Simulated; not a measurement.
# Calculated records

## Current across vacuum gaps: Nb(100) / 4.75 Å vacuum / Nb(100) and others

The cell holds 30 atoms: 30 Nb. Cell: a = 3.306 Å, b = 3.306 Å, c = 65.038 Å, α = 90.0°, β = 90.0°, γ = 90.0°. It derives from Nb. Regions: left lead, 15 atoms (15 Nb); right lead, 15 atoms (15 Nb). Vacuum lies along c.

- method: plane-wave DFT, PBE, PAW files; density and current solved under bias between two reservoirs (Landauer), atoms on ideal sites; PAW set soft_1
- program: unnamed code
- settings of one run: cutoff 420 eV, 6×6×1 k-mesh, Fermi-Dirac occupations, smearing width 0.1 eV, left face Nb(100), right face Nb(100), gap 4.75 A, plane to plane, PAW set soft 1
- cost: 3 runs, 48 min in all on 4 threads of Arm Neoverse V1, shared host (the runs of this entry)
- notes: The program’s warnings: xc potential rough in thin density. That is far under a work function; overlap of the surface potentials can’t be assumed to explain it, and resonant states of the two faces may carry the current.
- I/V at 0.6 V, gap 3.25 Å: 0.5578 G0 per cell
- I/V at 0.6 V, gap 4.75 Å: 0.2204 G0 per cell
- I/V at 0.6 V, gap 6.5 Å: 0.04264 G0 per cell
- decay constant β over all gaps: 0.795 Å⁻¹
- decay constant β between the two widest gaps: 0.939 Å⁻¹
- apparent barrier ħ²β²/8m from the widest gaps: 0.839 eV

Between the two widest gaps the current (at 0.6 V) falls by a factor of 2.6 per ångström (β = 0.94 Å⁻¹), an apparent barrier of 0.84 eV. The gaps are counted from plane to plane of nuclei.

[Hosts, paths, dates, database ids (printed as entryN), source tags and the programs' standing remarks are cut or masked in the printed files.]
